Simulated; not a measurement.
# Electron–phonon scattering in Re-Rh stack of (100) layers, part 2 of 5

Aim: how strongly do electrons couple to phonons in Re-Rh stack of (100) layers, and what resistivity does that give?

DFT PBEsol, scalar-relativistic, plane waves, PAW; PAW set soft_1.

So far: Set-up; Rough relaxation; Relaxation.

## Step 4: Relaxing tightly for phonons

Phonons are second derivatives about the minimum, so the remaining forces must be small: the thresholds are tightened.

input.yaml

```yaml
crystal:
  lattice:
    - [2.638148558, 0.0, 0.0]
    - [0.0, 2.638148558, 0.0]
    - [0.0, 0.0, 27.599999956]
  atoms:
    - { symbol: Re, position: [0.0, 0.0, 0.20189056] }
    - { symbol: Rh, position: [0.5, 0.5, 0.2655007451] }
  periodic: [true, true, false]
kpoints:
  mp_grid: { grid: [12, 12, 1] }
hamiltonian:
  xc: pbesol
  pseudopotentials: { kind: paw, paw: { folder: soft_1 }, xc_functional: pbe }
scf:
  occupations: { method: methfessel_paxton, width: 0.2 }
output:
  forces: true
  stress: true
  eigenvalues: true
relax:
  adjacent_minimum: "off"
  f_tol: 0.001
  max_steps: 60
  cell: { stress_2d_tol: 0.002 }
```

Launch:

```console
dft run input.yaml --threads 4 --pin off --max-ram 12288MiB --backend cpu --events-out ev --progress --plain --runs-dir out
```

Numbers of over 12 decimals in the logs are rounded to 6 here.

Output:

```text
[the first part of the log is left out]
  E_xc         = -552.343559
  E_vxc        = -539.344208  (∫ρ·V_xc dr)
  E_paw        = -12117.911640  (= ΣΔE_a)
  E_vpaw       = -445.952861  (= ΣTr[D̂ρ^β])
  E_aug_tail   = 0.000131  (compensation charges beyond the density's cutoff)
  E_ewald      = 34561.600243
  E_core_change = 0.509527  (= ΣΔE_core)
  E_smearing   = 0.001758  (= −TS)
  E_closure    = -0.000000  (closes the sum)
  Σ components = -17074.404437   (vs F -17074.404437, Δ=0.00e0)
--- Forces (eV/Å), atoms counted from 1 ---
[...]
--- 2D stress c σ (N/m, compression-positive) ---
        0.001791      -0.000000       0.000000
       -0.000000       0.001791      -0.000000
        0.000000      -0.000000       0.000000
  P = ½ c Tr σ = 0.0018 N/m
--- Band table (eV; the first three rows and the last of 28) ---
[...]
--- Relaxed structure (3 steps of the walk, 3 accepted, 1 SCFs on fresh bases) ---
[...]
cell:  # Å, volume = 192.0886 Å³
    - [2.638130, 0.0, 0]
    - [0.0, 2.638130, 0.0]
    - [0, 0.0, 27.599999956]
  atoms:
    - { symbol: Re, position: [0, 0.0, 0.201896] }
    - { symbol: Rh, position: [0.500000, 0.500000, 0.265495] }
```

Elapsed: 14 s, on 4 threads of Arm Neoverse V2, shared host; peak memory 0.51 GiB; 53 s of CPU time.

Little changed from the start: no atom moved by 0.005 Å and no cell edge by 0.1 %.

## Step 5: Phonons by linear response: q 2×2×1, k 6×6×1

Couplings are defined for a stable lattice alone, so phonons come first.

input.yaml, the sections that differ from step 4:

```yaml
crystal:
  lattice:
    - [2.6381304369, 0.0, 0.0]
    - [0.0, 2.6381304369, 0.0]
    - [0.0, 0.0, 27.599999956]
  atoms:
    - { symbol: Re, position: [0.0, 0.0, 0.2018958921] }
    - { symbol: Rh, position: [0.5, 0.5, 0.265495413] }
  periodic: [true, true, false]
kpoints:
  mp_grid: { grid: [6, 6, 1] }
output:
  eigenvalues: true
phonons:
  method: dfpt
  qmesh: [2, 2, 1]
  temperatures: { t_max: 1000, t_step: 50 }
  qpath:
    path: [[0.0, 0.0, 0.0], [0.0, 0.5, 0.0], [0.5, 0.5, 0.0], [0.0, 0.0, 0.0]]
    npoints: 10
# hamiltonian, scf: as in step 4
# relax: removed
```

Output:

```text
[...]
Crystal: 2 atoms, lattice volume = 192.089 Å³
Basis set: ecut = 420 eV, 3777 PW (Γ), exchange–correlation on 36×36×384 points (8 copies of the dense FFT grid, shifted against one another)
Bands: 20, of which v1, the nominal top of the filled ones, is band 16 counted from 1 (15 counted from 0)
Symmetry: 8 space group operations
k-points: 10 of 36
[...]
SCF iter   1: F=—  HF=-17075.867645 eV  |F-HF|=—  |Δ(HF+E_count)|=         —  Δρ=4.66e-2  dr2=1.46e1  ethr=3.10e-3  ⟨swp⟩=12.6  Hψ=1738  notcnv=0
[...]
SCF iter  14: F=-17074.389761 eV  HF=-17074.389761 eV  |F-HF|=4.73e-11  |Δ(HF+E_count)|=  6.40e-10  S|Δr|=    0.00e0  Δρ=3.00e-8  dr2=1.76e-12  ethr=1.00e-12  ⟨swp⟩=15.0  Hψ=1635  notcnv=0
SCF 1 converged in 14 iterations: F = -17074.389761 eV  dr2 = 1.76e-12
[...]
phonons: the bands overlap, so this run is a metal and interpolates without the dipole-dipole term. If the crystal is really an insulator or semiconductor, its LO-TO splitting is missing
NSCF: frozen V_eff on 10 k-points
[...]
DFPT response loops at q = (0, 0, 0) (fractional): preconditioner auto → none (partly filled bands, converged f_vac=0.776); β = 0.50; Broyden in place of MSR1
[...]
SCF converged after 14 iterations
Stability not checked: this state was not tested for a lower state beside it, because cold or Methfessel-Paxton smearing, or corrected tetrahedra, fill the levels in a way that the test cannot read (fill_not_monotonic; see scf.lower_state_search)
Free energy (F): -17074.389761 eV
[...]
Internal energy: -17074.393621 eV  (E = F + TS)
E sigma→0 (E₀):  -17074.390726 eV
Entropy (-TS):   0.003860 eV (1.930 meV/atom)
Fermi energy:    -4.863096 eV
Step filling:    the computed levels leave a gap of 0.0807 eV = 0.4 smearing widths at the electron count; against every level under it full and every level over it empty, smearing changes F+E_penalty+E_count by +6.65e-3 meV and its σ→0 estimate by -0.958 meV
[...]
--- Band table (eV; the first three rows and the last of 10) ---
  k-point 0: bands = [... 12 lower, -6.7836, -6.7836, -6.3955, -5.7876, -4.9975, -3.0034, -2.7738, -2.7738]
  k-point 1: bands = [... 12 lower, -7.6510, -6.7639, -5.8959, -5.6737, -5.4474, -4.6035, -2.7252, -2.3341]
  k-point 2: bands = [... 12 lower, -7.0059, -6.9210, -6.7598, -6.6556, -4.3026, -3.4727, -3.1761, -2.3846]
  k-point 9: bands = [... 12 lower, -5.1448, -5.1448, -4.9361, -3.4267, -3.1886, 0.4916, 0.7841, 0.7841]
--- Phonons (Γ-DFPT): 4 representative perturbations + reference (Σ response iterations 18) ---
  ASR residual: 9.614e-5 → 0.000e0 eV/Å²; symmetrization residual: 4.916e-5 eV/Å²
  ASR residual per site (eV/Å²): 6.01e-5 9.61e-5
  Γ frequencies (cm⁻¹): 0.00 0.00 0.00 157.20 157.20 221.34
--- Phonons (arbitrary-q DFPT): 3 irreducible q on the 2×2×1 mesh ---
  q = [0.0000, 0.0000, 0.0000] (star 1, of the zone-centre solve; hermiticity 8.23e-6, symmetrization 1.35e-12): -0.00 -0.00 0.00 157.20 157.20 221.34
  q = [0.0000, -0.5000, 0.0000] (star 2, 6 solved perturbations on 16 of 36 k-point pairs; hermiticity 1.85e-6, symmetrization 1.25e-9): -80.08 102.95 111.79 141.04 234.03 258.70
  q = [-0.5000, -0.5000, 0.0000] (star 1, 4 solved perturbations in 52 linear systems a pass and spin channel, the states on 16 of 36 k-point pairs; hermiticity 1.89e-6, symmetrization 3.33e-10): 82.10 82.10 139.62 217.14 249.86 249.86
  sum rule: each row above includes the acoustic sum rule's correction from the zone centre's row sums; it moved no ω² by more than (0.50 cm⁻¹)²
  mesh force constants: q→R imaginary residual 2.11e-17; ASR residual 9.614e-5 → 0.000e0 eV/Å²; symmetrization residual 1.243e-14 eV/Å²
  interpolated dispersion: 31 rows × 6 modes
  density of states and harmonic sums: on the 24×24×1 q-mesh, interpolated from the force constants of a 2×2×1 supercell (no non-analytic term)
  largest difference from the sums on the solved wave vectors: F 1.64e-1 eV, S 2.18e-4 and C_V 5.39e-5 eV/K
  zero-point energy: 0.051615 eV/cell   skipped modes (ω ≤ 0): 59, of them read as no rigid motion or as one in doubt: 56 (6.215e-1 modes/cell left out, lowest -80.08 cm⁻¹)   left out of the sums: 1.04e-1 of the cell's modes: C_V's classical limit lies that fraction below 3 k_B per atom; for a crystal, a wire or a layer, F and S can be off by more, and a phonons.interpolated_qmesh denser along its periods is the remedy for the sampling
```

Run time: 28 s. Hardware: 4 threads; peak memory 0.7 GiB.

In the SCF lines HF is the Harris–Foulkes energy and dr2 the Hartree energy of the density residual, in eV; the loop may stop once dr2 is under the threshold and the program's other checks hold. Hψ counts applications of the Hamiltonian.

Numbers from this step:

| Quantity | Value |
| --- | --- |
| share of imaginary modes in the plain interpolation between solved wavevectors | 0.1043 |
| highest frequency, solved or plainly interpolated | 258.7 cm⁻¹ |

Solved on the 2×2×1 mesh alone; all other wavevectors are interpolated. The phonon branches at the labelled points (cm⁻¹):

| point | branch 1 | branch 2 | branch 3 | branch 4 | branch 5 | branch 6 |
| --- | --- | --- | --- | --- | --- | --- |
| Γ | 0 | 0 | 0 | 157 | 157 | 221 |
| halfway | -48 | 50 | 101 | 146 | 212 | 227 |
| X | -80 | 103 | 112 | 141 | 234 | 259 |
| halfway | 12 | 94 | 126 | 202 | 226 | 254 |
| M | 82 | 82 | 140 | 217 | 250 | 250 |
| halfway | 40 | 72 | 108 | 205 | 207 | 227 |
| Γ | 0 | 0 | 0 | 157 | 157 | 221 |

The phonon branches as a text plot (rows in cm⁻¹):

```
    252 |            ************************
    238 |         ************      ***      *****
    223 |************         ***********************************
    209 |       **                **              *****
    195 |      *                 *                     **
    181 |    **                **                        **
    167 | ***                 *                            *****
    153 |*********          **                                ***
    139 |         **********        ************
    125 |                     ******            ****
    110 |         ************                      ***
     96 |       **     *************                   **
     82 |      *    ***             ****************
     68 |    **   **                ***      *****  *******
     54 |  **   **                                **     *****
     40 |      *                  **                ***    ***
     26 | *  **                                        **     **
     12 |  **                    *                       **
     -2 |**                                                     *
    -17 |  **                                              *****
    -31 |    ***
    -45 |       **             **
    -59 |         **          *
    -73 |           **********
         Γ               X               M                      Γ
```

Lowest modes at the softest wavevector of the mesh. Modes at q = (0.500, 0.000, 0.000), with each element's share of the kinetic energy (negative means imaginary):

| mode | frequency (cm⁻¹) | Re % | Rh % |
| --- | --- | --- | --- |
| 1 | -80.1 | 100 | 0 |
| 2 | 103.0 | 68 | 32 |
| 3 | 111.8 | 89 | 11 |
| 4 | 141.0 | 0 | 100 |
| 5 | 234.0 | 32 | 68 |
| 6 | 258.7 | 11 | 89 |

Displacements in mode 1 (-80.1 cm⁻¹), the largest set to 1, in the home cell:
```
Re1 0.00 1.00 0.00
Rh2 0.00 0.00 0.00
```

Displacements in mode 4 (141.0 cm⁻¹), the largest set to 1, in the home cell:
```
Re1 0.00 0.00 0.00
Rh2 0.00 1.00 0.00
```

Among the solved wavevectors the lowest mode, translations apart, is -80.1 cm⁻¹, imaginary.

## Step 6: Phonons: q 3×3×1, k 9×9×1

An imaginary mode on so few k-points may come from the sampling, so the phonons are repeated with another q and k mesh.

input.yaml: that of step 5 with these lines changed.

```diff
@@ -10,3 +10,3 @@
 kpoints:
-  mp_grid: { grid: [6, 6, 1] }
+  mp_grid: { grid: [9, 9, 1] }
 hamiltonian:
@@ -20,3 +20,3 @@
   method: dfpt
-  qmesh: [2, 2, 1]
+  qmesh: [3, 3, 1]
   temperatures: { t_max: 1000, t_step: 50 }
```

Output:

```text
[...]
Crystal: 2 atoms, lattice volume = 192.089 Å³
Basis set: ecut = 420 eV, 3777 PW (Γ), exchange–correlation on 36×36×384 points (8 copies of the dense FFT grid, shifted against one another)
Bands: 20, of which v1, the nominal top of the filled ones, is band 16 counted from 1 (15 counted from 0)
Symmetry: 8 space group operations
k-points: 15 of 81
[...]
SCF iter   1: F=—  HF=-17075.930435 eV  |F-HF|=—  |Δ(HF+E_count)|=         —  Δρ=4.83e-2  dr2=1.58e1  ethr=3.10e-3  ⟨swp⟩=11.9  Hψ=2568  notcnv=0
[...]
SCF iter  14: F=-17074.419779 eV  HF=-17074.419779 eV  |F-HF|=7.28e-12  |Δ(HF+E_count)|=  8.44e-10  S|Δr|=    0.00e0  Δρ=1.85e-8  dr2=1.53e-12  ethr=1.00e-12  ⟨swp⟩=15.1  Hψ=2515  notcnv=0
SCF 1 converged in 14 iterations: F = -17074.419779 eV  dr2 = 1.53e-12
[...]
WARN: eigensolver did not converge (k=13): 1 band(s) unlocked after 2 eigensolves, warm-restarted (20 sweeps on the last) at ethr=1.29e-12 eV (storage-precision floor; scheduled 1.00e-12 eV) (lowest unlocked band 19, counted from 0; max residual 3.28e-4 eV among the unlocked bands, 3.28e-4 eV over every band; other slots of this pass that fall short are told together in one closing line; warning suppressed until the next SCF loop or pass starts)
[...]
SCF converged after 14 iterations
[...]
Free energy (F): -17074.419779 eV
[...]
Internal energy: -17074.413218 eV  (E = F + TS)
E sigma→0 (E₀):  -17074.418139 eV
Entropy (-TS):   -0.006561 eV (-3.281 meV/atom)
Fermi energy:    -5.056341 eV
[...]
--- Band table (eV; the first three rows and the last of 15) ---
  k-point 0: bands = [... 12 lower, -6.8842, -6.8842, -6.4377, -5.8916, -5.1176, -3.0501, -2.8537, -2.8537]
  k-point 1: bands = [... 12 lower, -7.4601, -6.8695, -6.0688, -5.6184, -5.4553, -4.3734, -2.7613, -2.1648]
  k-point 2: bands = [... 12 lower, -7.6392, -6.8801, -6.2231, -6.1452, -5.4675, -4.3376, -3.0666, -2.4508]
  k-point 14: bands = [... 12 lower, -5.4364, -5.2927, -5.0614, -3.8365, -3.3551, -0.8388, -0.1194, 2.0147]
[...]
ASR residual: 9.564e-5 → 0.000e0 eV/Å²; symmetrization residual: 4.909e-5 eV/Å²
  ASR residual per site (eV/Å²): 8.11e-5 9.56e-5
  Γ frequencies (cm⁻¹): 0.00 0.00 0.00 165.45 165.45 223.12
--- Phonons (arbitrary-q DFPT): 3 irreducible q on the 3×3×1 mesh ---
[...]
interpolated dispersion: 31 rows × 6 modes
[...]
zero-point energy: 0.057110 eV/cell   skipped modes (ω ≤ 0): 3   left out of the sums: 8.68e-4 of the cell's modes: C_V's classical limit lies that fraction below 3 k_B per atom; for a crystal, a wire or a layer, F and S can be off by more, and a phonons.interpolated_qmesh denser along its periods is the remedy for the sampling
```

Elapsed: 70 s, on 4 threads; peak memory 1.1 GiB.

This step gave:

```yaml
zero_point_energy: 0.05711 eV/cell
share_of_imaginary_modes_in_the_plain_interpolation_between_solved_wavevectors: 0
highest_frequency_solved_or_plainly_interpolated: 260.2 cm⁻¹
```

Solved on the 3×3×1 mesh alone; all other wavevectors are interpolated. The phonon branches at the labelled points (cm⁻¹):

| point | branch 1 | branch 2 | branch 3 | branch 4 | branch 5 | branch 6 |
| --- | --- | --- | --- | --- | --- | --- |
| Γ | 0 | 0 | 0 | 166 | 166 | 223 |
| halfway | 38 | 59 | 121 | 153 | 212 | 228 |
| X | 80 | 106 | 125 | 126 | 239 | 260 |
| halfway | 106 | 130 | 135 | 189 | 223 | 252 |
| M | 122 | 154 | 154 | 187 | 243 | 243 |
| halfway | 52 | 125 | 127 | 199 | 203 | 228 |
| Γ | 0 | 0 | 0 | 166 | 166 | 223 |

The phonon branches as a text plot (rows in cm⁻¹):

```
    255 |            *************
    244 |           *    *        **************
    233 |         ******* *****     ***      **********
    222 |***********           *****            **     **********
    211 |       **                                **
    201 |      *                  ****       **********
    190 |    **                  *    *******          **
    179 |  **                  **                        **
    168 |****                                              ******
    157 |    *****            *        ******
    146 |         **        **      ***    *******
    136 |           ***   **   *****              **
    125 |       ****   **********      ******       ***
    114 |                   ***   *****      ***       **
    103 |      *       *****   ***
     92 |            **     ***                 **       **
     81 |    **     *  *****
     70 |         ** **                           **
     60 |  **   **  *                                      ***
     49 |      *  **                                ***
     38 |    ** **                                     **
     27 | *    *                                         *******
     16 |  ****                                               **
      5 |**                                                     *
         Γ               X               M                      Γ
```

Lowest modes at the softest wavevector of the mesh. Modes at q = (0.000, 0.333, 0.000), with each element's share of the kinetic energy:

| mode | frequency (cm⁻¹) | Re % | Rh % |
| --- | --- | --- | --- |
| 1 | 55.4 | 76 | 24 |
| 2 | 79.6 | 71 | 29 |
| 3 | 131.4 | 74 | 26 |
| 4 | 142.7 | 24 | 76 |
| 5 | 228.2 | 37 | 63 |
| 6 | 240.2 | 18 | 82 |

Displacements in mode 1 (55.4 cm⁻¹), the largest set to 1, in the home cell (x, y, z of the real part, then of the imaginary part):
```
Re1  0.95  0.00  0.00 -0.30  0.00  0.00
Rh2  0.56  0.00  0.00  0.51  0.00  0.00
```

Displacements in mode 5 (228.2 cm⁻¹), the largest set to 1, in the home cell (x, y, z of the real part, then of the imaginary part):
```
Re1  0.00 -0.63 -0.02  0.00 -0.21  0.07
Rh2  0.00  0.13  0.98  0.00  0.59 -0.21
```

Among the solved wavevectors the lowest mode, translations apart, is 55.4 cm⁻¹, so these are real on this k mesh. This mesh lacks the wavevector at which the coarser one was unstable.

[end of part 2 of 5]

[Logs are printed without paths, hosts, clocks, repeated set-up lines and the standing remarks that a program may print on its own settings, such as how far it seeks lower states.]

[Hosts, paths, dates, database ids (printed as entryN), source tags and the programs' standing remarks are cut or masked in the printed files.]
